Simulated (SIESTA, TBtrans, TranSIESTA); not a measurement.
# Green-function transport: Mo chain with an N atom bridging one bond (relaxed at zero bias, lead layers held), part 3 of 5

Aim: the current through Mo chain with an N atom bridging one bond (relaxed at zero bias, lead layers held) as the bias grows, with the potential solved under bias. The current runs along the third cell vector; the first and last atoms are layers of the leads.

SIESTA 5.4.2, TranSIESTA 5.4.2 and TBtrans 5.4.2; LDA, numerical atomic orbitals (DZP), PseudoDojo norm-conserving files converted to PSML; Green functions with half-infinite leads (the session's first sound run).

So far, conductance (G₀): step 5 (transmission at zero bias, case first run) 1.50. Also open channels of the lead: step 5 6.00.

## (6) Self-consistent junction under bias, case first run, bias 0.25 V

This step: LDA, numerical atomic orbitals (DZP), PseudoDojo norm-conserving files converted to PSML; open system by non-equilibrium Green functions (TranSIESTA 5.4.2).

The lower lead's level is set to +0.125 eV and the upper one's to -0.125 eV. The run starts from the density of the voltage before, since a large jump in bias often fails to converge.

File DEV.fdf:

```
SystemLabel DEV
NumberOfAtoms 13
NumberOfSpecies 2
%block ChemicalSpeciesLabel
  1 42 Mo
  2 7 N
%endblock ChemicalSpeciesLabel
LatticeConstant 1.0 Ang
%block LatticeVectors
  9.000000 0.000000 0.000000
  0.000000 9.000000 0.000000
  0.000000 0.000000 27.200000
%endblock LatticeVectors
AtomicCoordinatesFormat Ang
%block AtomicCoordinatesAndAtomicSpecies
  4.500000 4.500000 1.125000 1
  4.500000 4.500000 3.375000 1
  4.500000 4.500000 5.625000 1
  4.500000 4.500000 7.875000 1
  4.254955 4.500002 9.896245 1
  4.499049 4.499999 12.540724 1
  6.069697 4.500001 13.600246 2
  4.499148 4.500001 14.662863 1
  4.255381 4.500001 17.303120 1
  4.500000 4.500000 19.325000 1
  4.500000 4.500000 21.575000 1
  4.500000 4.500000 23.825000 1
  4.500000 4.500000 26.075000 1
%endblock AtomicCoordinatesAndAtomicSpecies
XC.Functional LDA
XC.Authors PW92
PAO.BasisSize DZP
PAO.EnergyShift 0.01 Ry
PAO.SplitNorm 0.15
Mesh.Cutoff 300 Ry
ElectronicTemperature 300 K
Spin non-polarized
MaxSCFIterations 120
SCF.MustConverge true
SCF.DM.Tolerance 0.002
SCF.H.Tolerance 0.03 eV
TS.SCF.DM.Tolerance 0.0001
TS.SCF.H.Tolerance 3.675e-04 Ry
SCF.Mixer.Method Pulay
SCF.Mixer.Weight 0.1
SCF.Mixer.History 4
WriteMullikenPop 1
%block kgrid.MonkhorstPack
  1 0 0 0.0
  0 1 0 0.0
  0 0 6 0.0
%endblock kgrid.MonkhorstPack
%block TS.Elecs
  Left
  Right
%endblock TS.Elecs
%block TS.Elec.Left
  HS ELEC.TSHS
  DM-init bulk
  chemical-potential Left
  semi-inf-direction -A3
  electrode-position 1
  bulk true
  Eta 0.0001 eV
  Out-of-core true
  tbt.Out-of-core false
%endblock TS.Elec.Left
%block TS.Elec.Right
  HS ELEC.TSHS
  DM-init bulk
  chemical-potential Right
  semi-inf-direction +A3
  electrode-position end -1
  bulk true
  Eta 0.0001 eV
  Out-of-core true
  tbt.Out-of-core false
%endblock TS.Elec.Right
%block TS.ChemPots
  Left
  Right
%endblock TS.ChemPots
%block TS.ChemPot.Left
  mu V/2
  contour.eq
    begin
      C-Left
      T-Left
    end
%endblock TS.ChemPot.Left
%block TS.Contour.C-Left
  part circle
  from -80.0 eV + V/2 to -10 kT + V/2
  points 40
  method g-legendre
%endblock TS.Contour.C-Left
%block TS.Contour.T-Left
  part tail
  from prev to inf
  points 10
  method g-fermi
%endblock TS.Contour.T-Left
%block TS.ChemPot.Right
  mu -V/2
  contour.eq
    begin
      C-Right
      T-Right
    end
%endblock TS.ChemPot.Right
%block TS.Contour.C-Right
  part circle
  from -80.0 eV - V/2 to -10 kT - V/2
  points 40
  method g-legendre
%endblock TS.Contour.C-Right
%block TS.Contour.T-Right
  part tail
  from prev to inf
  points 10
  method g-fermi
%endblock TS.Contour.T-Right
TS.Elecs.Neglect.Principal true
TS.Contours.Eq.Pole 2.5 eV
%block TS.Contours.nEq
  neq
%endblock TS.Contours.nEq
%block TS.Contour.nEq.neq
  part line
  from -|V|/2 - 5 kT to |V|/2 + 5 kT
  delta 0.02 eV
  method mid-rule
%endblock TS.Contour.nEq.neq
SaveElectrostaticPotential true
DM.UseSaveDM true
SolutionMethod transiesta
TS.Voltage 0.25 eV
TS.SCF.dQ.Converge false
TS.Contours.nEq.Eta 0.005 eV
```

Started as:

```
$ OMP_NUM_THREADS=1 mpirun -n 4 siesta DEV.fdf > main.scf0.25.out
```

What it wrote:

```text
[set-up: chosen lines alone; mixer, timer, moment and ruler lines and repeats of a warning are left out throughout]
                           *  WELCOME TO SIESTA  *
reinit: Reading from file DEV.fdf
reinit: System Label: DEV
Semicore shell(s) with  8 electrons included in the valence for Mo
# WARNING: This information might be incomplete!
siesta: System type = chain
initatomlists: Number of atoms, orbitals, and projectors:     13   241   224
redata: Spin configuration                          = none
redata: Mesh Cutoff                                 =   300.0000 Ry
redata: Max. number of SCF Iter                     =      120
Total number of electrons:   173.000000
siesta: k-grid: Number of k-points = 4
ts: Voltage                                         =    0.2500 Volts
ts: Electronic temperature                          =  300.000000 K
ts: Solution method                                 =    BTD
ts:           >> Electrodes <<
ts: >> Left
ts:   Semi-infinite direction for electrode         = negative wrt. E3
ts:   Chemical shift                                =    0.125000 eV
ts:   Electronic temperature                        =  300.000000 K
ts:   Bulk H, S in electrode region                 =    T
ts: >> Right
ts:   Semi-infinite direction for electrode         = positive wrt. E3
ts:   Chemical shift                                =   -0.125000 eV
ts:   Electronic temperature                        =  300.000000 K
ts:   Bulk H, S in electrode region                 =    T
ts:            >> Residual contour <<
ts:    Number of poles                              =   16
ts:    Number of poles                              =   16
ts:          >> Equilibrium contour <<
ts:         >> non-Equilibrium contour <<
 Left principal cell is perfect!
 Right principal cell is perfect!
Attempting to read DM, EDM from TSDE file... Succeeded...
                     *  WELCOME TO TRANSIESTA  *
InitMesh: MESH = 96 x 96 x 288 = 2654208
InitMesh: Mesh cutoff (required, used) =   300.000   309.848 Ry
[...]
transiesta: Charge distribution, target =    173.00000
Total charge                  [Q]  :    173.04606
Device                        [D]  :     60.14072
Left                          [E1] :    54.90313
Left                 / device [C1] :     1.00128
Right                         [E2] :    54.90313
Right                / device [C2] :     1.00093
Other                         [O]  :      1.09687
Excess charge                [dQ]  :  4.60572E-02
ts-q:         D        E1        C1        E2        C2         dQ
ts-q:    60.314    54.903     1.094    54.903     0.873  0.185E+00
[...]
iscf     Eharris(eV)        E_KS(eV)     FreeEng(eV)     dDmax    Ef(eV) dHmax(eV)
ts-scf:    1   -29926.435075   -29928.460407   -29928.460407  0.084346 -4.100797  4.641268
ts-q:    59.435    54.903     0.530    54.903     1.157 -0.974E+00
ts-scf:    2   -29865.956484   -29908.834646   -29908.834646  0.347418 -4.100797 19.940780
ts-q:    60.414    54.903     1.056    54.903     1.053  0.425E+00
ts-scf:    3   -29942.406581   -29932.602085   -29932.602085  0.311156 -4.100797  3.615833
ts-q:    60.084    54.903     1.037    54.903     0.990  0.145E-01
ts-scf:    4   -29926.392555   -29929.732527   -29929.732527  0.058902 -4.100797  1.160535
ts-q:    60.126    54.903     1.025    54.903     0.990  0.440E-01
ts-scf:    5   -29929.438717   -29929.594467   -29929.594467  0.020751 -4.100797  0.286542
ts-q:    60.146    54.903     1.017    54.903     0.988  0.543E-01
ts-scf:    6   -29929.179503   -29929.387524   -29929.387524  0.007321 -4.100797  0.055941
ts-q:    60.143    54.903     1.014    54.903     0.988  0.483E-01
ts-scf:    7   -29929.220391   -29929.304288   -29929.304288  0.001170 -4.100797  0.040402
ts-q:    60.139    54.903     1.012    54.903     0.987  0.410E-01
ts-scf:    8   -29929.100755   -29929.203200   -29929.203200  0.001363 -4.100797  0.064229
ts-q:    60.142    54.903     1.013    54.903     0.988  0.462E-01
ts-scf:    9   -29929.335497   -29929.269025   -29929.269025  0.001245 -4.100797  0.025319
ts-q:    60.143    54.903     1.012    54.903     0.989  0.471E-01
ts-scf:   10   -29929.269581   -29929.269253   -29929.269253  0.000463 -4.100797  0.019318
ts-q:    60.144    54.903     1.012    54.903     0.989  0.480E-01
ts-scf:   11   -29929.297296   -29929.283313   -29929.283313  0.001075 -4.100797  0.028370
ts-q:    60.141    54.903     1.012    54.903     0.989  0.449E-01
ts-scf:   12   -29929.239036   -29929.261319   -29929.261319  0.000625 -4.100797  0.027102
ts-q:    60.142    54.903     1.011    54.903     0.990  0.465E-01
ts-scf:   13   -29929.295676   -29929.278422   -29929.278422  0.000544 -4.100797  0.010757
ts-q:    60.141    54.903     1.011    54.903     0.990  0.450E-01
ts-scf:   14   -29929.252218   -29929.265440   -29929.265440  0.000332 -4.100797  0.016352
ts-q:    60.142    54.903     1.011    54.903     0.990  0.464E-01
ts-scf:   15   -29929.299390   -29929.282329   -29929.282329  0.000385 -4.100797  0.004213
ts-q:    60.142    54.903     1.011    54.903     0.990  0.464E-01
ts-scf:   16   -29929.282322   -29929.282318   -29929.282318  0.000054 -4.100797  0.002634
SCF Convergence by DM+H criterion
max |DM_out - DM_in|         :     0.0000537782
max |H_out - H_in|      (eV) :     0.0026337575
     Q(TS) - Q(dev)          :     0.0464377977
SCF cycle converged after 16 iterations
[...]
siesta: E_KS(eV) =           -23185.5133
[...]
Max   10.665551    constrained
[...]
Max   10.665551    constrained
[...]
transiesta: Charge distribution, target =    173.00000
Total charge                  [Q]  :    173.04644
Device                        [D]  :     60.14217
Left                          [E1] :    54.90313
Left                 / device [C1] :     1.01090
Right                         [E2] :    54.90313
Right                / device [C2] :     0.99024
Other                         [O]  :      1.09687
Excess charge                [dQ]  :  4.64378E-02
[...]
siesta: Final energy (eV):
siesta:  Band Struct. =   -4838.902615
siesta:       Kinetic =    7558.190383
siesta:       Hartree =   18591.897997
siesta:         Edftu =       0.000000
siesta:       Eso     =       0.000000
siesta:    Ext. field =       0.000000
siesta:         Exch. =   -3061.821394
siesta:         Corr. =    -340.457419
siesta:     Bulk bias =       0.000000
siesta:   Exch.-corr. =   -3402.278813
siesta:  Ion-electron =  -46041.708091
siesta:       Ion-ion =     108.385206
siesta:       Ekinion =       0.000000
siesta: D3 dispersion =       0.000000
siesta:         Total =  -23185.513318
ts:         E-dN  =      -0.104069
ts:     Band Stru =   -1681.600486
ts:       Kinetic =    2652.346806
ts:      Ion-elec =  -47879.633515
ts:         Total =  -29929.282318
siesta:         Fermi =      -4.100797
siesta: Atomic forces (eV/Ang):
siesta:      1    0.000070   -0.000000   -0.151764
siesta:      2    0.003200   -0.000000   -0.096228
siesta:      3   -0.112690    0.000001    1.162813
siesta:      4    2.405586   -0.000019    8.717327
siesta:      5   -2.312653    0.000020  -10.525900
siesta:      6   -0.015281   -0.000002   -0.453412
siesta:      7   -0.063649    0.000000    0.107994
siesta:      8    0.139087    0.000001    0.046054
siesta:      9   -2.498427    0.000010   10.665551
siesta:     10    2.528740   -0.000010   -8.662939
siesta:     11   -0.075164    0.000000   -0.914922
siesta:     12    0.003307   -0.000000    0.120944
siesta:     13    0.000076   -0.000000   -0.130010
siesta: ----------------------------------------
siesta:    Tot    0.002201    0.000000   -0.114492
[...]
WARNING: BASIS_ENTHALPY and BASIS_HARRIS_ENTHALPY files are deprecated. They will be removed in future releases.
[...]
Mulliken Atomic Populations:
Atom #   charge [q] valence [e]  Species
     1     0.000000   14.000000  Mo
     2     0.000390   13.999610  Mo
     3     0.021795   13.978205  Mo
     4     0.020800   13.979200  Mo
     5     0.000083   13.999917  Mo
     6     0.100966   13.899034  Mo
     7    -0.335996    5.335996  N
     8     0.091097   13.908903  Mo
     9     0.001113   13.998887  Mo
    10     0.026157   13.973843  Mo
    11     0.026708   13.973292  Mo
    12     0.000451   13.999549  Mo
    13    -0.000000   14.000000  Mo
--------------------
 Total    -0.046438
[...]
dhscf: Vacuum level (max, mean) =    0.524635   -0.005836 eV
[...]
Job completed
Job completed
```

Elapsed: 14 s, on 4 MPI ranks of Arm Neoverse V1, shared host; peak memory 1.1 GiB.

This step gave:

```yaml
excess_charge_of_the_open_region: 0.0464 e
```

Electrostatic, mean over the points within 1.5 Å of the atoms' projections. The potential energy less that at 0 V, bias 0.25 V by z:

```tsv
z (Å)	potential energy less that at 0 V, bias 0.25 V (eV)
0	0.125
1	0.121
2	0.117
3	0.113
4	0.110
5	0.107
6	0.105
7	0.107
8	0.118
9	0.0975
10	0.112
11	0.0639
12	0.0481
13	0.0306
14	0.0313
15	0.0152
16	-0.0523
17	-0.106
18	-0.101
19	-0.117
20	-0.111
21	-0.107
22	-0.107
23	-0.110
24	-0.113
25	-0.117
26	-0.121
27	-0.125
```

The open region is not held to a fixed charge; it ends 0.046 electron over neutrality, which can shift levels.

## (7) Transmission and current under bias, case first run, bias 0.25 V

This step: LDA, numerical atomic orbitals (DZP), PseudoDojo norm-conserving files converted to PSML; open system by non-equilibrium Green functions (TBtrans 5.4.2).

The transmission is formed anew from the Hamiltonian under bias, and the current is its integral weighted by the difference of the leads' Fermi functions.

File TBT.fdf:

```
TS.Voltage 0.25 eV
%block TBT.k
  1 0 0 0.0
  0 1 0 0.0
  0 0 1 0.0
%endblock TBT.k
%block TBT.Contour.line
  from -2.0125 eV to 2.0125 eV
  delta 0.025 eV
  method mid-rule
%endblock TBT.Contour.line
TBT.T.Bulk true
TBT.DOS.Gf true
TBT.T.Eig 3
TBT.Elecs.Eta 0.0001 eV
TBT.DOS.A true
TBT.Current.Orb true
%include DEV.fdf
```

Started as:

```
$ OMP_NUM_THREADS=1 mpirun -n 4 tbtrans TBT.fdf > main.tbt0.25.out
```

What it wrote:

```text
[set-up: chosen lines alone; mixer, timer, moment and ruler lines and repeats of a warning are left out throughout]
                           *  WELCOME TO TBtrans  *
reinit: Reading from file TBT.fdf
reinit: System Label: DEV
tbt: Number of transport k-points = 1
tbt: Electronic temperature (reference)             =  300.0000 K
tbt: Voltage                                        =    0.2500 Volts
tbt:           >> Electrodes <<
tbt: >> Left
tbt:   Chemical shift                               =    0.125000 eV
tbt:   Electronic temperature                       =  300.000000 K
tbt:   Electrode self-energy imaginary Eta          =  0.1000E-03 eV
tbt: >> Right
tbt:   Chemical shift                               =   -0.125000 eV
tbt:   Electronic temperature                       =  300.000000 K
tbt:   Electrode self-energy imaginary Eta          =  0.1000E-03 eV
ts:              >> TBtrans contour <<
 Left principal cell is perfect!
 Right principal cell is perfect!
Region (5): [A]-device
  [ 5 -- 9 ]
  [ 1 -- 4 ]
  [ 5 -- 9 ]
  [ 10 -- 13 ]
  [ 5 -- 9 ]
Region (2): [TRI] device region
tbt: [memory] sum of electrode and sparse: 1.232 MB
tbt: Estimated file size of DEV.TBT.nc: 4.616 MB
[...]
Currents (ensure entire Fermi function window):
Left -> Right, V [V] / I [A]: 0.250000     V / 0.139928E-04 A
Left -> Right, V [V] / P [W]: 0.250000     V / -.155029E-05 W
```

Run time: 2.9 s. Hardware: 4 MPI ranks; peak memory 0.18 GiB.

Numbers from this step:

- transmission at the Fermi level: 1.365
- current: 2.80e-5 A, both spins

One spin; bias 0.25 V. Table of transmission by energy, zero at the mean Fermi level:

```tsv
energy (eV)	transmission
-2.000	0.781
-1.800	0.386
-1.600	0.444
-1.400	1.09
-1.200	1.13
-1.000	1.37
-0.800	1.15
-0.675	1.66
-0.600	1.14
-0.400	1.07
-0.200	1.13
0.000	1.36
0.200	2.25
0.400	1.86
0.600	2.48
0.750	2.97
0.800	2.93
1.000	2.34
1.200	1.58
1.275	2.17
1.400	1.50
1.525	1.83
1.600	1.33
1.800	0.888
2.000	0.669
```

The current is 28.0 μA for both spins, so I/V is 1.44 G0. TBtrans prints one spin, half of that. By hand: Landauer's sum over the window from -0.125 to 0.125 eV: T at five even points is 1.19, 1.26, 1.36, 1.56, 1.92, Simpson's rule gives a mean of 1.42, and I ≈ 77.48 µS × 1.42 × 0.25 V = 27.6 μA, with sharp Fermi edges.

## (8) The open system under bias, case first run, bias 0.5 V

This step: LDA, numerical atomic orbitals (DZP), PseudoDojo norm-conserving files converted to PSML; open system by non-equilibrium Green functions (TranSIESTA 5.4.2).

The bias moves on to 0.5 V from the last converged density.

Changes to DEV.fdf since step 6:

```diff
@@ -136,3 +136,3 @@
 SolutionMethod transiesta
-TS.Voltage 0.25 eV
+TS.Voltage 0.5 eV
 TS.SCF.dQ.Converge false
```

Started as:

```
$ OMP_NUM_THREADS=1 mpirun -n 4 siesta DEV.fdf > main.scf0.5.out
```

What it wrote:

```text
[...]
initatomlists: Number of atoms, orbitals, and projectors:     13   241   224
siesta: k-grid: Number of k-points = 4
ts: Voltage                                         =    0.5000 Volts
Attempting to read DM, EDM from TSDE file... Succeeded...
InitMesh: MESH = 96 x 96 x 288 = 2654208
[...]
iscf     Eharris(eV)        E_KS(eV)     FreeEng(eV)     dDmax    Ef(eV) dHmax(eV)
[...]
ts-scf:   16   -29929.147255   -29929.151267   -29929.151267  0.000215 -4.100797  0.015895
ts-q:    60.149    54.903     1.019    54.903     0.976  0.472E-01
[...]
ts-q:    60.149    54.903     1.019    54.903     0.976  0.475E-01
ts-scf:   19   -29929.168590   -29929.168822   -29929.168822  0.000035 -4.100797  0.001734
[...]
SCF Convergence by DM+H criterion
max |DM_out - DM_in|         :     0.0000348483
max |H_out - H_in|      (eV) :     0.0017336834
     Q(TS) - Q(dev)          :     0.0474661305
SCF cycle converged after 19 iterations
Total charge                  [Q]  :    173.04747
Excess charge                [dQ]  :  4.74661E-02
siesta:         Total =  -23185.399822
siesta:         Fermi =      -4.100797
dhscf: Vacuum level (max, mean) =    0.561434    0.001581 eV
Job completed
```

It took 17 s on 4 MPI ranks; peak memory 1 GiB.

Electrostatic, mean over the points within 1.5 Å of the atoms' projections. Table of potential energy less that at 0 V, bias 0.5 V by z:

```tsv
z (Å)	potential energy less that at 0 V, bias 0.5 V (eV)
0	0.250
1	0.242
2	0.235
3	0.227
4	0.221
5	0.215
6	0.212
7	0.215
8	0.237
9	0.201
10	0.227
11	0.133
12	0.120
13	0.0927
14	0.0894
15	0.0654
16	-0.0973
17	-0.211
18	-0.204
19	-0.236
20	-0.225
21	-0.215
22	-0.216
23	-0.220
24	-0.227
25	-0.235
26	-0.242
27	-0.250
```

The open region is not held to a fixed charge; it ends 0.048 electron over neutrality, which can shift levels.

## (9) Transmission and current under bias, case first run, bias 0.5 V

This step: LDA, numerical atomic orbitals (DZP), PseudoDojo norm-conserving files converted to PSML; open system by non-equilibrium Green functions (TBtrans 5.4.2).

Changes to TBT.fdf since step 7:

```diff
@@ -1,2 +1,2 @@
-TS.Voltage 0.25 eV
+TS.Voltage 0.5 eV
 %block TBT.k
```

Started as:

```
$ OMP_NUM_THREADS=1 mpirun -n 4 tbtrans TBT.fdf > main.tbt0.5.out
```

What it wrote:

```text
[set-up: chosen lines alone; mixer, timer, moment and ruler lines and repeats of a warning are left out throughout]
                           *  WELCOME TO TBtrans  *
reinit: Reading from file TBT.fdf
reinit: System Label: DEV
tbt: Number of transport k-points = 1
tbt: Electronic temperature (reference)             =  300.0000 K
tbt: Voltage                                        =    0.5000 Volts
tbt:           >> Electrodes <<
tbt: >> Left
tbt:   Chemical shift                               =    0.250000 eV
tbt:   Electronic temperature                       =  300.000000 K
[...]
tbt:   Chemical shift                               =   -0.250000 eV
tbt:   Electronic temperature                       =  300.000000 K
tbt:   Electrode self-energy imaginary Eta          =  0.1000E-03 eV
ts:              >> TBtrans contour <<
 Left principal cell is perfect!
 Right principal cell is perfect!
Region (5): [A]-device
  [ 5 -- 9 ]
  [ 1 -- 4 ]
  [ 5 -- 9 ]
  [ 10 -- 13 ]
  [ 5 -- 9 ]
Region (2): [TRI] device region
tbt: [memory] sum of electrode and sparse: 1.232 MB
tbt: Estimated file size of DEV.TBT.nc: 4.616 MB
[...]
Currents (ensure entire Fermi function window):
Left -> Right, V [V] / I [A]: 0.500000     V / 0.268577E-04 A
Left -> Right, V [V] / P [W]: 0.500000     V / -.584753E-05 W
```

Elapsed: 2.9 s, on 4 MPI ranks; peak memory 0.19 GiB.

One spin; bias 0.5 V. Transmission against energy, zero at the mean Fermi level:

```tsv
energy (eV)	transmission
-2.000	0.878
-1.900	0.538
-1.800	0.494
-1.700	0.547
-1.600	0.570
-1.500	0.586
-1.400	0.619
-1.300	1.29
-1.200	1.16
-1.100	1.15
-1.000	1.45
-0.950	1.61
-0.900	1.35
-0.800	1.12
-0.700	1.08
-0.600	1.12
-0.550	1.80
-0.500	1.11
-0.400	1.07
-0.300	1.07
-0.200	1.10
-0.100	1.16
0.000	1.26
0.100	1.45
0.200	1.91
0.275	2.30
0.300	2.25
0.400	1.92
0.500	2.02
0.600	2.32
0.700	2.73
0.800	3.06
0.825	3.07
0.900	2.91
1.000	2.51
1.100	1.34
1.175	2.45
1.200	2.35
1.300	1.89
1.400	1.53
1.500	1.26
1.600	0.647
1.700	1.20
1.800	0.905
1.900	0.516
2.000	0.544
```

The current is 53.7 μA for both spins, so I/V is 1.39 G0. TBtrans prints one spin, half of that.

(Part 3 of 5 ends here.)

[Logs are printed without paths, hosts, clocks, repeated set-up lines and the standing remarks that a program may print on its own settings, such as how far it seeks lower states.]

[Hosts, paths, dates, database ids (printed as entryN), source tags and the programs' standing remarks are cut or masked in the printed files.]

[The hand estimate by Mott's formula is printed only where it lies within 25 % of the full integral.]
